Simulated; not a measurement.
**Au-Al-Au stack of (100) layers: lattice stability ahead of a resistivity run**

The plan: relax Au-Al-Au stack of (100) layers, check its phonons, and, if the lattice is stable, compute its Eliashberg function and ρ(T).

Calculated with an electronic-structure code; DFT PBEsol, scalar-relativistic, plane waves, PAW; PAW set soft_1.

This is a report of a sequence of runs, with most program output left out.

**1. Starting point**

The cell holds 3 atoms: 2 Au and 1 Al. Its edges and angles: a = 2.864 Å, b = 2.864 Å, c = 15.050 Å, α = 90.0°, β = 90.0°, γ = 90.0°. Vacuum lies along c.

**2. Rough relaxation**

Large forces or a large pressure at the start call for a first relaxation with loose thresholds.

input.yaml reads:

```yaml
crystal:
  lattice:
    - [2.86378, 0.0, 0.0]
    - [0.0, 2.86378, 0.0]
    - [0.0, 0.0, 15.05]
  atoms:
    - { symbol: Au, position: [0.0, 0.0, 0.3654485] }
    - { symbol: Al, position: [0.5, 0.5, 0.5] }
    - { symbol: Au, position: [0.0, 0.0, 0.6345515] }
  periodic: [true, true, false]
kpoints:
  mp_grid: { grid: [8, 8, 1] }
hamiltonian:
  xc: pbesol
  pseudopotentials: { kind: paw, paw: { folder: soft_1 }, xc_functional: pbe }
scf:
  occupations: { method: gaussian, width: 0.1 }
output:
  forces: true
  stress: true
  eigenvalues: true
relax:
  adjacent_minimum: "off"
  f_tol: 0.05
  max_steps: 80
  cell: { stress_2d_tol: 0.02 }
```

On the command line:

```sh
$ dft run input.yaml --threads 8 --pin off --max-ram 20480MiB --backend cpu --events-out ev --progress --plain --runs-dir out
```

Wall time 10 s (8 threads of Arm Neoverse V2, shared host); peak memory 0.7 GiB; 65 s of CPU time.

The steps of the relaxation:

| step | energy less that of the first step (eV) | largest force component (eV/Å) | volume (Å³) |
| --- | --- | --- | --- |
| 1 | 0.0000 | 1.1051 | 261.62 |
| 2 | -0.3621 | 0.3464 | 254.52 |
| 3 | -0.3925 | 0.1282 | 257.11 |
| 4 | -0.4031 | 0.0050 | 261.77 |
| 5 | -0.4049 | 0.0084 | 265.76 |
| 6* | -0.4052 | 0.0084 | 265.76 |

Relaxation steps marked * repeat the geometry before them on a plane-wave basis chosen anew for their cell, so energy and pressure can jump there.

Forces are held to the 16 operations that the run works with; a distortion that breaks them can't arise in this run.

| cell as run | before | after | change |
| --- | --- | --- | --- |
| a (Å) | 2.864 | 2.886 | +0.8 % |
| b (Å) | 2.864 | 2.886 | +0.8 % |

The atoms that moved most (Å, along periodic axes as changes of fractional coordinates times the final cell, across vacuum about the mean position):

| atom | dx | dy | dz | length |
| --- | --- | --- | --- | --- |
| Au3 | 0.000 | 0.000 | -0.348 | 0.348 |
| Au1 | 0.000 | 0.000 | 0.348 | 0.348 |

Final coordinates:

```cif
data_structure
_symmetry_space_group_name_H-M 'P 1'
_symmetry_Int_Tables_number 1
_cell_length_a 2.8864
_cell_length_b 2.8864
_cell_length_c 31.9000
_cell_angle_alpha 90.000
_cell_angle_beta 90.000
_cell_angle_gamma 90.000
_cell_volume 265.76
loop_
_atom_site_label
_atom_site_type_symbol
_atom_site_fract_x
_atom_site_fract_y
_atom_site_fract_z
_atom_site_occupancy
Au1 Au 0.00000 0.00000 0.18331 1
Al2 Al 0.50000 0.50000 0.23589 1
Au3 Au 0.00000 0.00000 0.28848 1
```

Numbers from this step:

- metallic on mesh: yes
- gap on the k-mesh: 0 eV

The relaxation ends with a largest force component of 0.0084 eV/Å.

**3. Relaxing cell and atoms**

The structure is brought to rest under this functional.

input.yaml, the sections that differ from step 2:

```yaml
crystal:
  lattice:
    - [2.886357313, 0.0, 0.0]
    - [0.0, 2.886357313, 0.0]
    - [0.0, 0.0, 31.9000003]
  atoms:
    - { symbol: Au, position: [0.0, 0.0, 0.1833116416] }
    - { symbol: Al, position: [0.5, 0.5, 0.2358934147] }
    - { symbol: Au, position: [0.0, 0.0, 0.2884751878] }
  periodic: [true, true, false]
kpoints:
  mp_grid: { grid: [10, 10, 1] }
output:
  forces: true
  stress: true
  eigenvalues: true
  write_density: true
  write_potential: true
  elf: true
  volumetric_format: npy
relax:
  adjacent_minimum: "off"
  f_tol: 0.005
  max_steps: 80
  cell: { stress_2d_tol: 0.02 }
# hamiltonian, scf: as in step 2
```

Run time: 8.7 s. Hardware: 8 threads; peak memory 0.75 GiB.

Little changed from the start: no atom moved by 0.005 Å and no cell edge by 0.1 %.

Electrostatic potential energy in the ca plane at fractional y = 0.000, with atoms of Au within 0.2 Å of it. With pseudopotentials it is smooth inside the atoms' cores, unlike the true potential.

Ten even steps from '0' (-54 eV) to '9' (0 eV), each cell a mean:
```
99999999999997200038998400027999999999999999
99999999999998521268998631258999999999999999
99999999999999876788988876789999999999999999
99999999999999998899889988899999999999999999
99999999999999988889889888899999999999999999
99999999999999743578998753479999999999999999
99999999999998400148998510037999999999999999
99999999999997200037998300017999999999999999
```
Columns run along c (16.0 Å, from fractional 0.00 to 0.50 of the cell; values clipped at the 3rd and 97th percentile), rows up along a (2.9 Å). Atoms in or near the plane, at fractional coordinates: Au at (0.18, 0.00), Au at (0.29, 0.00).

ELF in the ca plane at fractional y = 0.000, with atoms of Au within 0.2 Å of it. It is the smooth field of the valence electrons, not physical close to the nuclei.

Values, 5 rows by 16 columns, each cell a mean:
```
0.00 0.00 0.00 0.05 0.24 0.52 0.49 0.25 0.40 0.58 0.32 0.10 0.01 0.00 0.00 0.00
0.00 0.00 0.00 0.04 0.18 0.33 0.33 0.35 0.33 0.34 0.23 0.07 0.01 0.00 0.00 0.00
0.00 0.00 0.00 0.03 0.16 0.27 0.29 0.39 0.33 0.27 0.21 0.06 0.01 0.00 0.00 0.00
0.00 0.00 0.00 0.04 0.20 0.39 0.37 0.31 0.35 0.42 0.26 0.08 0.01 0.00 0.00 0.00
0.00 0.00 0.00 0.06 0.26 0.58 0.54 0.23 0.42 0.65 0.35 0.10 0.01 0.00 0.00 0.00
```
Columns run along c (16.0 Å, from fractional 0.00 to 0.50 of the cell), rows up along a (2.9 Å). Atoms in or near the plane, at fractional coordinates: Au at (0.18, 0.00), Au at (0.29, 0.00).

Valence density in the ca plane at fractional y = 0.000, with atoms of Au within 0.2 Å of it. It is the smooth field of the valence electrons, not physical close to the nuclei.

Values in e/Å³, 5 rows by 16 columns, each cell a mean:
```
 0  0  0  0  0  5  5  0  2  8  1  0  0  0  0  0
 0  0  0  0  0  1  1  0  0  1  0  0  0  0  0  0
 0  0  0  0  0  0  0  0  0  0  0  0  0  0  0  0
 0  0  0  0  0  2  2  0  1  2  0  0  0  0  0  0
 0  0  0  0  0  7  6  0  3 10  1  0  0  0  0  0
```
Columns run along c (16.0 Å, from fractional 0.00 to 0.50 of the cell), rows up along a (2.9 Å). Atoms in or near the plane, at fractional coordinates: Au at (0.18, 0.00), Au at (0.29, 0.00).

**4. Tight relaxation**

Residual forces and stress shift phonon frequencies, so the cell is relaxed again, with tight thresholds and the mesh and smearing of this input.

input.yaml, the sections that differ from step 3:

```yaml
crystal:
  lattice:
    - [2.8876423026, 0.0, 0.0]
    - [0.0, 2.8876423026, 0.0]
    - [0.0, 0.0, 31.9000003]
  atoms:
    - { symbol: Au, position: [0.0, 0.0, 0.1832630448] }
    - { symbol: Al, position: [0.5, 0.5, 0.2358934147] }
    - { symbol: Au, position: [0.0, 0.0, 0.2885237846] }
  periodic: [true, true, false]
scf:
  occupations: { method: methfessel_paxton, width: 0.2 }
output:
  forces: true
  stress: true
  eigenvalues: true
relax:
  adjacent_minimum: "off"
  f_tol: 0.001
  max_steps: 60
  cell: { stress_2d_tol: 0.002 }
# kpoints, hamiltonian: as in step 3
```

The job ended after 9.5 s (8 threads; peak memory 0.75 GiB).

Little changed from the start: no atom moved by 0.005 Å and no cell edge by 0.1 %.

**5. Phonons by linear response: q 2×2×1, k 6×6×1**

Before any scattering is computed, the phonons show whether the structure is a minimum.

input.yaml, the sections that differ from step 4:

```yaml
crystal:
  lattice:
    - [2.8891339377, 0.0, 0.0]
    - [0.0, 2.8891339377, 0.0]
    - [0.0, 0.0, 31.9000003]
  atoms:
    - { symbol: Au, position: [0.0, 0.0, 0.1833441511] }
    - { symbol: Al, position: [0.5, 0.5, 0.2358934147] }
    - { symbol: Au, position: [0.0, 0.0, 0.2884426783] }
  periodic: [true, true, false]
kpoints:
  mp_grid: { grid: [6, 6, 1] }
output:
  eigenvalues: true
phonons:
  method: dfpt
  qmesh: [2, 2, 1]
  temperatures: { t_max: 1000, t_step: 50 }
  qpath:
    path: [[0.0, 0.0, 0.0], [0.0, 0.5, 0.0], [0.5, 0.5, 0.0], [0.0, 0.0, 0.0]]
    npoints: 10
# hamiltonian, scf: as in step 4
# relax: removed
```

The job ended after 42 s (8 threads; peak memory 1.1 GiB).

Numbers from this step:

```yaml
share_of_imaginary_modes_in_the_plain_interpolation_between_solved_wavevectors: 0.0332
highest_frequency_solved_or_plainly_interpolated: 370.2 cm⁻¹
```

Solved on the 2×2×1 mesh alone; all other wavevectors are interpolated. Phonon branches along the path, in cm⁻¹:

| point | branch 1 | branch 2 | branch 3 | branch 4 | branch 5 | branch 6 | branch 7 | branch 8 | branch 9 |
| --- | --- | --- | --- | --- | --- | --- | --- | --- | --- |
| Γ | 0 | 0 | 0 | 51 | 51 | 94 | 221 | 221 | 280 |
| halfway | -12 | 45 | 56 | 70 | 86 | 93 | 219 | 263 | 306 |
| X | 59 | 59 | 64 | 69 | 84 | 119 | 217 | 247 | 370 |
| halfway | 43 | 73 | 86 | 94 | 95 | 107 | 241 | 282 | 352 |
| M | 18 | 97 | 101 | 101 | 107 | 107 | 234 | 332 | 332 |
| halfway | 18 | 74 | 77 | 77 | 91 | 93 | 252 | 293 | 294 |
| Γ | 0 | 0 | 0 | 51 | 51 | 94 | 221 | 221 | 280 |

Lowest modes at the softest wavevector of the mesh. Modes at q = (0.500, 0.500, 0.000), with each element's share of the kinetic energy:

| mode | frequency (cm⁻¹) | Au % | Al % |
| --- | --- | --- | --- |
| 1 | 17.8 | 100 | 0 |
| 2 | 96.8 | 100 | 0 |
| 3 | 100.7 | 97 | 3 |
| 4 | 100.7 | 97 | 3 |
| 5 | 106.9 | 100 | 0 |
| 6 | 106.9 | 100 | 0 |

Displacements in mode 1 (17.8 cm⁻¹), the largest set to 1, in the home cell:
```
Au1 0.00 0.00 1.00
Al2 0.00 0.00 0.00
Au3 0.00 0.00 1.00
```

Displacements in mode 6 (106.9 cm⁻¹), the largest set to 1, in the home cell:
```
Au1 -1.00  0.19  0.00
Al2  0.00  0.00  0.00
Au3  1.00 -0.19  0.00
```

Among the solved wavevectors the lowest mode, translations apart, is 17.8 cm⁻¹, so these are real on this k mesh.

**6. Phonons: q 2×2×1, k 8×8×1**

The interpolated branches dip below zero between the solved wavevectors, so the phonons are repeated with another k mesh.

input.yaml, as its differences from that of step 5:

```diff
@@ -11,3 +11,3 @@
 kpoints:
-  mp_grid: { grid: [6, 6, 1] }
+  mp_grid: { grid: [8, 8, 1] }
 hamiltonian:
```

Run time: 66 s. Hardware: 8 threads; peak memory 1.2 GiB.

Numbers from this step:

| Property | Result |
| --- | --- |
| share of imaginary modes in the plain interpolation between solved wavevectors | 0.0234 |
| highest frequency, solved or plainly interpolated | 366.1 cm⁻¹ |

Solved on the 2×2×1 mesh alone; all other wavevectors are interpolated. The phonon branches at the labelled points (cm⁻¹):

| point | branch 1 | branch 2 | branch 3 | branch 4 | branch 5 | branch 6 | branch 7 | branch 8 | branch 9 |
| --- | --- | --- | --- | --- | --- | --- | --- | --- | --- |
| Γ | 0 | 0 | 0 | 51 | 51 | 90 | 222 | 222 | 281 |
| halfway | -8 | 45 | 57 | 65 | 85 | 94 | 219 | 267 | 304 |
| X | 60 | 62 | 64 | 66 | 83 | 120 | 216 | 254 | 366 |
| halfway | 57 | 70 | 92 | 94 | 99 | 107 | 247 | 280 | 348 |
| M | 55 | 94 | 101 | 101 | 114 | 114 | 239 | 328 | 328 |
| halfway | 32 | 70 | 76 | 80 | 93 | 94 | 257 | 291 | 292 |
| Γ | 0 | 0 | 0 | 51 | 51 | 90 | 222 | 222 | 281 |

The modes has structure finer than the step of the table below, so its rows give means over 10 cm⁻¹, whole bins alone (the curve runs from -36.2 to 386 cm⁻¹). Peaks (cm⁻¹: height): Al 221.5: 0.0258, 253.4: 0.0472, 327.8: 0.0223; Au -22.9: 0.0159, 64.8: 0.101, 88.7: 0.0930.

Phonopy on the run's constants, 19x19x1 mesh, Gaussian sigma 3.0 cm⁻¹. Modes against wavenumber; means over each step; values in 1/cm⁻¹/cell:

| wavenumber (cm⁻¹) | Al | Au |
| --- | --- | --- |
| -30 | 3.4e-4 | 0.00446 |
| -20 | 9.9e-4 | 0.0129 |
| -10 | 1.7e-4 | 0.00222 |
| 0 | 1.1e-4 | 0.00149 |
| 10 | 5.1e-4 | 0.00662 |
| 20 | 5.0e-4 | 0.00727 |
| 30 | 8.5e-4 | 0.0129 |
| 40 | 0.00104 | 0.0196 |
| 50 | 0.00109 | 0.0474 |
| 60 | 0.00170 | 0.0959 |
| 70 | 0.00207 | 0.0835 |
| 80 | 0.00162 | 0.0721 |
| 90 | 0.00276 | 0.0856 |
| 100 | 0.00169 | 0.0717 |
| 110 | 8.6e-4 | 0.0492 |
| 120 | 1.1e-4 | 0.0106 |
| 130 | 4.5e-7 | 2.3e-4 |
| 140 | 0 | 0 |
| 150 | 0 | 0 |
| 160 | 0 | 0 |
| 170 | 0 | 0 |
| 180 | 0 | 0 |
| 190 | 0 | 0 |
| 200 | 1.0e-6 | 0 |
| 210 | 0.00188 | 2.8e-5 |
| 220 | 0.0196 | 6.4e-4 |
| 230 | 0.0167 | 7.1e-4 |
| 240 | 0.0256 | 0.00123 |
| 250 | 0.0409 | 0.00361 |
| 260 | 0.0366 | 0.00341 |
| 270 | 0.0233 | 0.00162 |
| 280 | 0.0173 | 0.00101 |
| 290 | 0.00982 | 4.6e-4 |
| 300 | 0.0107 | 4.7e-4 |
| 310 | 0.0125 | 5.4e-4 |
| 320 | 0.0137 | 5.5e-4 |
| 330 | 0.0191 | 7.6e-4 |
| 340 | 0.0132 | 5.0e-4 |
| 350 | 0.0114 | 4.3e-4 |
| 360 | 0.00956 | 3.6e-4 |
| 370 | 0.00183 | 6.7e-5 |
| 380 | 4.7e-6 | 0 |

No LO-TO term; unit eigenvectors of the mass-weighted matrix. The modes at Γ (shares of kinetic energy by element, %):

| mode | frequency (cm⁻¹) | symmetry | Au % | Al % |
| --- | --- | --- | --- | --- |
| 1 | 0.0 | unnamed | 94 | 6 |
| 2 | 0.0 | unnamed | 94 | 6 |
| 3 | 0.0 | unnamed | 94 | 6 |
| 4 | 51.0 | Eg | 100 | 0 |
| 5 | 51.0 | Eg | 100 | 0 |
| 6 | 89.6 | A1g | 100 | 0 |
| 7 | 222.2 | Eu | 6 | 94 |
| 8 | 222.2 | Eu | 6 | 94 |
| 9 | 281.2 | A2u | 6 | 94 |

Displacements in mode 4 (51.0 cm⁻¹), the largest set to 1:
```
Au1 -1.00 -0.08  0.00
Al2  0.00  0.00  0.00
Au3  1.00  0.08  0.00
```

Displacements in mode 9 (281.2 cm⁻¹), the largest set to 1:
```
Au1  0.00  0.00 -0.07
Al2  0.00  0.00  1.00
Au3  0.00  0.00 -0.07
```

Among the solved wavevectors the lowest mode, translations apart, is 51 cm⁻¹, so these are real on this k mesh.

**7. Lattice stability: Fermi–Dirac smearing of 0.3 eV**

The phonons are repeated on the same meshes with a wide Fermi–Dirac smearing, to see whether the soft mode comes from sharp features of the Fermi surface.

input.yaml, as its differences from that of step 6:

```diff
@@ -16,3 +16,3 @@
 scf:
-  occupations: { method: methfessel_paxton, width: 0.2 }
+  occupations: { method: fermi_dirac, width: 0.3 }
 output:
```

Wall time 63 s (8 threads); peak memory 1.2 GiB; 7.5 min of CPU time.

Numbers from this step:

```
highest frequency, solved or plainly interpolated : 362.3 cm⁻¹
```

Solved on the 2×2×1 mesh alone; all other wavevectors are interpolated. The phonon branches at the labelled points (cm⁻¹):

| point | branch 1 | branch 2 | branch 3 | branch 4 | branch 5 | branch 6 | branch 7 | branch 8 | branch 9 |
| --- | --- | --- | --- | --- | --- | --- | --- | --- | --- |
| Γ | 0 | 0 | 0 | 50 | 50 | 92 | 219 | 219 | 291 |
| halfway | -10 | 42 | 54 | 70 | 86 | 94 | 215 | 272 | 300 |
| X | 58 | 60 | 64 | 68 | 81 | 121 | 212 | 254 | 362 |
| halfway | 62 | 69 | 91 | 92 | 98 | 107 | 244 | 277 | 345 |
| M | 60 | 91 | 99 | 99 | 115 | 115 | 232 | 327 | 327 |
| halfway | 32 | 72 | 75 | 81 | 93 | 93 | 258 | 288 | 289 |
| Γ | 0 | 0 | 0 | 50 | 50 | 92 | 219 | 219 | 291 |

Among the solved wavevectors the lowest mode, translations apart, is 50 cm⁻¹, so these are real on this k mesh.

**8. What came out**

```
phonon run of the rows without a label of their own : PBEsol, q 2×2×1, k 8×8×1
softest mode on the q mesh                          : 51 cm⁻¹ at q = (0, 0, 0)
highest frequency, solved or plainly interpolated   : 366 cm⁻¹
```

What this shows: No coupling constant or resistivity was obtained: no scattering run finished. The solved wavevectors are stable, but 2.3 % of the interpolated modes are imaginary, so no scattering result was obtained. Spin–orbit coupling, left out here, matters for Au. The PAW files were made for PBE; under other functionals the run regenerates their frozen core. The structure was built by hand as an ordered model, and its stability against other phases was not tested.

[Logs are printed without paths, hosts, clocks, repeated set-up lines and the standing remarks that a program may print on its own settings, such as how far it seeks lower states.]

[Hosts, paths, dates, database ids (printed as entryN), source tags and the programs' standing remarks are cut or masked in the printed files.]
